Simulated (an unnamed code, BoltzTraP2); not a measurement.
# CuAgI2 (invented, CuAu-ordered zincblende type): band edges, effective masses and transport

Wanted: the gap, valleys, effective masses and constant-relaxation-time transport of CuAgI2 (invented, CuAu-ordered zincblende type).

Program: the unnamed code. Level of theory: DFT PBE, scalar-relativistic, plane waves, PAW. Results are calculated unless marked as measured.

This is a report of a sequence of runs, with most program output left out.

## Step 1: The starting structure

The structure is tetragonal, space group P-4m2 (No. 115). Conventional cell: a = 4.581 Å, b = 4.581 Å, c = 6.478 Å, α = 90.00°, β = 90.00°, γ = 90.00°. Nearest to Cu lie 4 I at 2.81 Å. Ag has 4 I at 2.81 Å nearest. Nearest to I lie 2 Cu at 2.81 Å and 2 Ag at 2.81 Å. Farther neighbours and most contacts between anions are not listed.

Coordinates:

```cif
data_structure
_symmetry_space_group_name_H-M 'P 1'
_symmetry_Int_Tables_number 1
_cell_length_a 4.5805
_cell_length_b 4.5805
_cell_length_c 6.4779
_cell_angle_alpha 90.000
_cell_angle_beta 90.000
_cell_angle_gamma 90.000
_cell_volume 135.92
loop_
_atom_site_label
_atom_site_type_symbol
_atom_site_fract_x
_atom_site_fract_y
_atom_site_fract_z
_atom_site_occupancy
Cu1 Cu 0.00000 0.00000 0.00000 1
Ag2 Ag 0.50000 0.50000 0.50000 1
I3 I 0.00000 0.50000 0.25000 1
I4 I 0.50000 0.00000 0.75000 1
```

## Step 2: A first look on a coarse mesh

A cheap first run: it tells metal from semiconductor and sets the mesh and the occupations of what follows.

Contents of input.yaml:

```yaml
crystal:
  lattice:
    - [4.58055, 0.0, 0.0]
    - [0.0, 4.58055, 0.0]
    - [0.0, 0.0, 6.47787]
  atoms:
    - { symbol: Cu, position: [0.0, 0.0, 0.0] }
    - { symbol: Ag, position: [0.5, 0.5, 0.5] }
    - { symbol: I, position: [0.0, 0.5, 0.25] }
    - { symbol: I, position: [0.5, 0.0, 0.75] }
kpoints:
  mp_grid: { grid: [4, 4, 4] }
hamiltonian:
  xc: pbe
scf:
  occupations: { method: gaussian, width: 0.1 }
output:
  forces: true
  stress: true
  eigenvalues: true
```

The run is started by

```bash
$ dft run input.yaml --threads 2 --pin off --max-ram 5120MiB --backend cpu --events-out ev --progress --plain --runs-dir out
```

Wall time 4.4 s (2 threads of Arm Neoverse V2, shared host); peak memory 0.41 GiB.

A gap read on the k-mesh alone can miss the band edges.

Numbers from this step:

- free energy: -29242.1277 eV
- pressure: -1.146 GPa
- energy per atom: -7310.5319 eV
- volume per atom: 33.98 Å³
- VBM k: 0, 0, 0
- CBM k: 0, 0, 0
- gap on the ground-state mesh: 0.9309 eV
- direct gap on the ground-state mesh: 0.9309 eV

Force by atom:

```csv
atom,x (eV/Å),y (eV/Å),z (eV/Å),size
Cu1,0.000,0.000,0.000,0.000
Ag2,0.000,0.000,0.000,0.000
I3,0.000,0.000,-0.836,0.836
I4,0.000,0.000,0.836,0.836
```

The cell starts stretched (-1.1 GPa), and the mesh shows a gap of 0.93 eV.

## Step 3: Rough relaxation

The start is far from rest, so a rough relaxation on the coarse mesh comes first.

Edit input.yaml of step 2 so:

```diff
@@ -20 +20,6 @@
   eigenvalues: true
+relax:
+  adjacent_minimum: "off"
+  f_tol: 0.05
+  max_steps: 80
+  cell: { stress_tol: 0.5 }
```

Run time: 20 s. Hardware: 2 threads; peak memory 0.43 GiB.

The steps of the relaxation:

```
step  energy less that of the first step (eV)  largest force component (eV/Å)  pressure (GPa)  volume (Å³)
   1                                   0.0000                          0.8364           -1.15       135.92
   2                                  -0.1785                          0.0941           -0.81       131.92
   3                                  -0.1905                          0.0434           -0.22       129.17
  4*                                  -0.1889                          0.0433           -0.21       129.17
```

Relaxation steps marked * repeat the geometry before them on a plane-wave basis chosen anew for their cell, so energy and pressure can jump there.

The run keeps the 8 symmetry operations that it works with, so distortions that break them were not tested.

```csv
"conventional cell, symmetrised",before,after,change
a (Å),4.581,4.495,-1.9 %
b (Å),4.581,4.495,-1.9 %
c (Å),6.478,6.394,-1.3 %
volume (Å³/atom),33.98,32.29,-5.0 %
```

The atoms that moved most (Å, as changes of fractional coordinates times the final cell):

| atom | dx | dy | dz | length |
| --- | --- | --- | --- | --- |
| I4 | 0.000 | 0.000 | 0.181 | 0.181 |
| I3 | 0.000 | 0.000 | -0.181 | 0.181 |

Final coordinates:

```cif
data_structure
_symmetry_space_group_name_H-M 'P 1'
_symmetry_Int_Tables_number 1
_cell_length_a 4.4949
_cell_length_b 4.4949
_cell_length_c 6.3935
_cell_angle_alpha 90.000
_cell_angle_beta 90.000
_cell_angle_gamma 90.000
_cell_volume 129.17
loop_
_atom_site_label
_atom_site_type_symbol
_atom_site_fract_x
_atom_site_fract_y
_atom_site_fract_z
_atom_site_occupancy
Cu1 Cu 0.00000 0.00000 0.00000 1
Ag2 Ag 0.50000 0.50000 0.50000 1
I3 I 0.00000 0.50000 0.22168 1
I4 I 0.50000 0.00000 0.77832 1
```

Numbers from this step:

| Property | Result |
| --- | --- |
| free energy | -29242.3166 eV |
| pressure | -0.2102 GPa |
| energy per atom | -7310.5791 eV |
| volume per atom | 32.29 Å³ |
| gap on the ground-state mesh | 1.009 eV |
| direct gap on the ground-state mesh | 1.009 eV |

The relaxation ends with a largest force component of 0.043 eV/Å and a pressure of -0.21 GPa.

## Step 4: Relaxing the structure

Band edges move by tens of meV for each per cent of volume, so cell and ions are relaxed before anything is read from the bands.

Contents of input.yaml:

```yaml
crystal:
  lattice:
    - [4.4948537864, 0.0, 0.0]
    - [0.0, 4.4948537864, 0.0]
    - [0.0, 0.0, 6.3935122441]
  atoms:
    - { symbol: Cu, position: [0.0, 0.0, 0.0] }
    - { symbol: Ag, position: [0.5, 0.5, 0.5] }
    - { symbol: I, position: [0.0, 0.5, 0.2216803446] }
    - { symbol: I, position: [0.5, 0.0, 0.7783196554] }
kpoints:
  mp_grid: { grid: [6, 6, 4] }
hamiltonian:
  xc: pbe
scf:
  occupations: { method: gaussian, width: 0.02 }
output:
  forces: true
  stress: true
  eigenvalues: true
  write_density: true
  write_potential: true
  elf: true
  volumetric_format: npy
relax:
  adjacent_minimum: "off"
  f_tol: 0.005
  max_steps: 80
  cell: { stress_tol: 0.05 }
```

The job ended after 51 s (2 threads; peak memory 0.48 GiB).

Relaxation path:

| step | energy less that of the first step (eV) | largest force component (eV/Å) | pressure (GPa) | volume (Å³) |
| --- | --- | --- | --- | --- |
| 1 | 0.0000 | 0.0429 | -0.26 | 129.17 |
| 2 | -0.0025 | 0.0340 | 0.01 | 127.98 |
| 3 | -0.0033 | 0.0010 | 0.09 | 127.67 |
| 4 | -0.0037 | 0.0065 | 0.06 | 127.77 |
| 5 | -0.0038 | 0.0008 | 0.00 | 127.97 |
| 6* | -0.0035 | 0.0008 | 0.00 | 127.97 |

Relaxation steps marked * repeat the geometry before them on a plane-wave basis chosen anew for their cell, so energy and pressure can jump there.

The run keeps the 8 symmetry operations that it works with, so distortions that break them were not tested.

| conventional cell, symmetrised | before | after | change |
| --- | --- | --- | --- |
| a (Å) | 4.495 | 4.440 | -1.2 % |
| b (Å) | 4.495 | 4.440 | -1.2 % |
| c (Å) | 6.394 | 6.493 | +1.6 % |
| volume (Å³/atom) | 32.29 | 31.99 | -0.9 % |

The relaxed structure:

```xyz
4
Lattice="4.4396 0.0000 0.0000 0.0000 4.4396 0.0000 0.0000 0.0000 6.4926" Properties=species:S:1:pos:R:3 pbc="T T T"
Cu    0.0000    0.0000    0.0000
Ag    2.2198    2.2198    3.2463
I     0.0000    2.2198    1.4480
I     2.2198    0.0000    5.0446
```

Numbers from this step:

```yaml
free_energy: -29242.3348 eV
pressure: 0.004709 GPa
energy_per_atom: -7310.5837 eV
volume_per_atom: 31.99 Å³
```

ELF in the ac plane at fractional y = 0.000, with atoms of Cu and I within 0.2 Å of it. It is the smooth field of the valence electrons, not physical close to the nuclei.

Ten even steps from '_' (0.00) to '@' (0.87), each cell a mean:
```
##==::..==########**--..::**
--::..--**####**####++::..::
....::**##**++==++####==....
..::==####++::----**##**--..
..::++####==::==::**####==..
__::++####**----==**####--..
__..==######******####**::__
____::++############**==..__
____..--++**######**==::____
________..--------::..______
____________......__________
____________________________
____________________________
____________________________
____________________________
......________________......
........____________........
::::......________......::::
**--::....::::::::......::==
@@**::..::==++**++--....--%%
```
Columns run along a (4.4 Å), rows up along c (6.5 Å). Atoms in or near the plane, at fractional coordinates: Cu at (0.00, 0.00), I at (0.50, 0.78).

Electrostatic potential energy in the ac plane at fractional y = 0.000, with atoms of Cu and I within 0.2 Å of it. With pseudopotentials it is smooth inside the atoms' cores, unlike the true potential.

Values in eV, 20 rows by 14 columns, each cell a mean:
```
-37 -35 -18   4   7   5   2   1   3   6   6  -2 -27 -37
-30 -21  -4   5   2  -5 -10 -11  -9  -2   4   3 -11 -26
 -3   1   5   4  -5 -12  -5  -2  -9 -11  -1   6   4  -1
  8   8   8   2 -10  -6  10  12   6 -10  -6   6   8   8
 10  10   9   2 -10  -4  11  12   7 -10  -7   6   9  10
 11  11   9   4  -8 -11   2   5  -3 -12  -3   7  10  11
 11  11  10   8   1  -9 -12 -12 -12  -5   4   9  11  11
 12  11  11  10   7   3  -2  -3  -1   5   8  10  11  12
 12  12  11  11  10   9   8   8   8   9  10  11  11  12
 12  12  12  11  11  11  10  10  11  11  11  11  12  12
 12  12  12  12  11  11  11  11  11  11  11  12  12  12
 12  12  12  12  12  12  11  11  11  12  12  12  12  12
 12  12  12  12  12  12  12  12  12  12  12  12  12  12
 11  11  11  12  12  12  12  12  12  12  12  12  11  11
 11  11  11  11  12  12  12  12  12  12  12  11  11  11
  9  10  10  11  11  12  12  12  12  12  11  11  10   9
  4   6   8  10  11  11  12  12  12  11  11   9   8   5
-21 -12   2   8  10  11  11  12  11  11  10   6  -3 -16
-36 -32 -12   6   9  11  11  11  11  10   8   1 -21 -35
-37 -36 -22   3   8   9   9   9   9   9   7  -5 -31 -37
```
Columns run along a (4.4 Å; values clipped at the 3rd and 97th percentile), rows up along c (6.5 Å). Atoms in or near the plane, at fractional coordinates: Cu at (0.00, 0.00), I at (0.50, 0.78).

Valence density in the ac plane at fractional y = 0.000, with atoms of Cu and I within 0.2 Å of it. It is the smooth field of the valence electrons, not physical close to the nuclei.

Values in e/Å³, 20 rows by 14 columns, each cell a mean:
```
32 12  2  0  0  0  0  0  0  0  0  1  4 20
 6  3  1  0  0  1  1  1  1  1  0  0  1  4
 1  0  0  0  1  1  4  5  3  1  1  0  0  1
 0  0  0  0  1  4 13 15  9  2  1  0  0  0
 0  0  0  0  1  4 14 17 10  2  1  0  0  0
 0  0  0  0  1  2  7  9  5  1  1  0  0  0
 0  0  0  0  0  1  1  2  1  1  0  0  0  0
 0  0  0  0  0  0  1  1  0  0  0  0  0  0
 0  0  0  0  0  0  0  0  0  0  0  0  0  0
 0  0  0  0  0  0  0  0  0  0  0  0  0  0
 0  0  0  0  0  0  0  0  0  0  0  0  0  0
 0  0  0  0  0  0  0  0  0  0  0  0  0  0
 0  0  0  0  0  0  0  0  0  0  0  0  0  0
 0  0  0  0  0  0  0  0  0  0  0  0  0  0
 0  0  0  0  0  0  0  0  0  0  0  0  0  0
 0  0  0  0  0  0  0  0  0  0  0  0  0  0
 0  0  0  0  0  0  0  0  0  0  0  0  0  0
 2  1  0  0  0  0  0  0  0  0  0  0  1  2
19  8  1  0  0  0  0  0  0  0  0  0  3 12
54 20  3  0  0  0  0  0  0  0  0  1  6 32
```
Columns run along a (4.4 Å), rows up along c (6.5 Å). Atoms in or near the plane, at fractional coordinates: Cu at (0.00, 0.00), I at (0.50, 0.78).

## Step 5: Tighter thresholds

The runs that follow take small differences, which need a base closer to rest than an ordinary relaxation gives.

Contents of input.yaml:

```yaml
crystal:
  lattice:
    - [4.4395701397, 0.0, 0.0]
    - [0.0, 4.4395701397, 0.0]
    - [0.0, 0.0, 6.4926370573]
  atoms:
    - { symbol: Cu, position: [0.0, 0.0, 0.0] }
    - { symbol: Ag, position: [0.5, 0.5, 0.5] }
    - { symbol: I, position: [0.0, 0.5, 0.2230274596] }
    - { symbol: I, position: [0.5, 0.0, 0.7769725404] }
kpoints:
  mp_grid: { grid: [6, 6, 4] }
hamiltonian:
  xc: pbe
scf:
  occupations: { method: fixed }
output:
  forces: true
  stress: true
  eigenvalues: true
relax:
  adjacent_minimum: "off"
  f_tol: 0.001
  max_steps: 60
  cell: { stress_tol: 0.01 }
```

It took 18 s on 2 threads; peak memory 0.46 GiB; 36 s of CPU time.

Little changed from the start: no atom moved by 0.005 Å and no cell edge by 0.1 %.

Numbers from this step:

```
pressure : 0.004712 GPa
```

## Step 6: Bands over the whole zone

Transport needs the bands over the whole zone. They are solved at fixed density on 14×14×10 points, with empty bands.

input.yaml, the sections that differ from step 5:

```yaml
kpoints:
  mp_grid: { grid: [6, 6, 4] }
  band_path:
    path:
      - [[0.0, 0.0, 0.0], [0.0, 0.5, 0.0], [0.5, 0.5, 0.0], [0.0, 0.0, 0.0], [0.0, 0.0, 0.5], [0.0, 0.5, 0.5], [0.5, 0.5, 0.5], [0.0, 0.0, 0.5]]
      - [[0.0, 0.5, 0.0], [0.0, 0.5, 0.5]]
      - [[0.5, 0.5, 0.0], [0.5, 0.5, 0.5]]
    npoints: 8
scf:
  occupations: { method: gaussian, width: 0.01 }
  n_extra_bands: 10
output:
  eigenvalues: true
  boltztrap: { nscf_kmesh: [14, 14, 10] }
checkpoint:
  read: start.run
  write: ck
  compress: false
  write_wavefunctions: false
  write_every: 100000
# crystal, hamiltonian: as in step 5
# relax: removed
```

Wall time 60 s (2 threads); peak memory 0.81 GiB.

This step gave:

```yaml
gap_on_the_ground_state_mesh: 1.010 eV
direct_gap_on_the_ground_state_mesh: 1.010 eV
```

Electronic bands along the path, in eV, zero at the Fermi level of the run; v1 is the highest filled band, c1 the lowest empty one:

```
    point     v4     v3     v2     v1    c1    c2    c3    c4
        Γ  -1.88  -0.54  -0.51  -0.51  0.51  2.74  2.81  4.78
  halfway  -1.65  -1.36  -0.96  -0.65  1.77  2.93  4.07  4.54
        X  -1.71  -1.39  -1.21  -1.01  2.81  3.00  4.54  4.66
  halfway  -1.74  -1.61  -1.54  -1.43  2.83  3.17  3.62  3.63
        M  -1.82  -1.82  -1.80  -1.59  2.39  2.61  2.61  3.10
  halfway  -1.67  -1.43  -1.28  -1.19  2.52  3.27  4.02  4.33
        Γ  -1.88  -0.54  -0.51  -0.51  0.51  2.74  2.81  4.78
  halfway  -1.82  -1.02  -0.71  -0.71  1.39  2.82  2.89  4.22
        Z  -1.73  -1.32  -0.95  -0.95  2.48  2.65  3.27  3.37
  halfway  -1.54  -1.21  -1.07  -0.96  2.21  2.46  4.50  4.64
        R  -1.39  -1.25  -1.02  -0.92  1.74  1.82  4.83  5.31
  halfway  -1.78  -1.56  -1.46  -1.24  2.74  3.10  4.40  4.53
        A  -1.87  -1.87  -1.60  -1.54  3.57  4.08  4.29  4.29
  halfway  -1.73  -1.55  -1.13  -1.06  2.63  3.21  4.64  4.99
        Z  -1.73  -1.32  -0.95  -0.95  2.48  2.65  3.27  3.37
jump to X  -1.71  -1.39  -1.21  -1.01  2.81  3.00  4.54  4.66
  halfway  -1.58  -1.23  -1.18  -1.01  2.30  2.30  4.63  5.00
        R  -1.39  -1.25  -1.02  -0.92  1.74  1.82  4.83  5.31
jump to M  -1.82  -1.82  -1.80  -1.59  2.39  2.61  2.61  3.10
  halfway  -1.85  -1.85  -1.64  -1.59  2.88  3.19  3.19  3.49
        A  -1.87  -1.87  -1.60  -1.54  3.57  4.08  4.29  4.29
```

The path shows a direct gap of 1.01 eV (valence top at Γ, conduction bottom at Γ).

## Step 7: Curvature at the band edges

The curvature is taken from levels at small steps around each extremum, in 13 directions and at two step lengths.

input.yaml, the sections that differ from step 6:

```yaml
kpoints:
  mp_grid: { grid: [6, 6, 4] }
output:
  eigenvalues: true
  eigenstates:
    kpoints:
      - [0.0, 0.0, 0.0]
      - [0.005652636, 0.0, 0.0]
      - [0.0, 0.005652636, 0.0]
      - [0.0, 0.0, 0.008266682]
      - [0.003997017, 0.003997017, 0.0]
      - [0.003997017, -0.003997017, 0.0]
      - [0.003997017, 0.0, 0.005845427]
      - [0.003997017, 0.0, -0.005845427]
      [... 151 more points cut here ...]
# crystal, hamiltonian, scf, checkpoint: as in step 6
```

Elapsed: 38 s, on 2 threads; peak memory 0.68 GiB.

This step gave:

```yaml
gap: 1.010 eV
least_direct_gap_at_the_extrema: 1.010 eV
```

Principal masses from central differences at 0.008 and 0.03 1/Å; none where several bands meet, where no mass tensor could be fitted or where the gap at the point is too small for a parabola. Band extrema:

| band | point | k1 | k2 | k3 | valleys in the zone | degeneracy | E - E_VBM (eV) | direct gap there (eV) | m1 (m_e) | m2 (m_e) | m3 (m_e) | DOS mass of one valley (m_e) | conductivity mass (m_e) | non-parabolicity (1/eV) |
| --- | --- | --- | --- | --- | --- | --- | --- | --- | --- | --- | --- | --- | --- | --- |
| conduction | Γ | 0 | 0 | 0 | 1 | 1 | 1.01 | 1.01 | 0.155 | 0.155 | 0.157 | 0.155 | 0.155 | - |
| valence | Γ | 0 | 0 | 0 | 1 | 2 | 0 | 1.01 | - | - | - | - | - | - |
| valence | R | 0 | -0.5 | -0.5 | 2 | 1 | -0.4165 | 2.658 | 0.643 | 1.35 | 2.48 | 1.29 | 1.11 | - |

Cartesian directions of the cell. Directional masses, by row:

| band | point | branch from the edge | offset from the edge (eV) | m along 100 (m_e) | m along 010 (m_e) | m along 001 (m_e) | m along 110 (m_e) | m along 101 (m_e) | m along 011 (m_e) | m along 111 (m_e) |
| --- | --- | --- | --- | --- | --- | --- | --- | --- | --- | --- |
| conduction | Γ | 1 | 0 | 0.155 | 0.155 | 0.157 | 0.154 | 0.156 | 0.156 | 0.155 |
| valence | Γ | 1 | 0 | 3.52 | 3.52 | 0.909 | 0.806 | 1.44 | 1.44 | 0.839 |
| valence | Γ | 2 | 0 | 0.181 | 0.181 | 0.909 | 0.22 | 0.306 | 0.306 | 0.297 |
| valence | Γ | 3 | 0.0346 | 1.05 | 1.05 | 0.226 | 1.07 | 0.368 | 0.368 | 0.469 |
| valence | R | 1 | 0 | 1.34 | 2.42 | 0.639 | 1.74 | 0.871 | 1.02 | 1.12 |
| valence | R | 2 | 0.0945 | 0.433 | - | - | 1.06 | 0.873 | - | 1.6 |

Band alignment, in eV, zero at the valence-band maximum:

```
              energy (eV)
conduction Γ         1.01
   valence Γ         0.00
   valence Γ         0.00
   valence Γ        -0.04
   valence R        -0.42
   valence R        -0.51
```

The refined gap is 1.010 eV, within a few meV of the value on the ground-state mesh. Spin–orbit coupling is left out, and with these heavy atoms it can move the edges and change the masses.

(Continued in part 2 of 3.)

[Launcher and loader lines and one remark on files are left out of these logs.]

[Logs are printed without paths, hosts, clocks, repeated set-up lines and the standing remarks that a program may print on its own settings, such as how far it seeks lower states.]

[Hosts, paths, dates, database ids (printed as entryN), source tags and the programs' standing remarks are cut or masked in the printed files.]
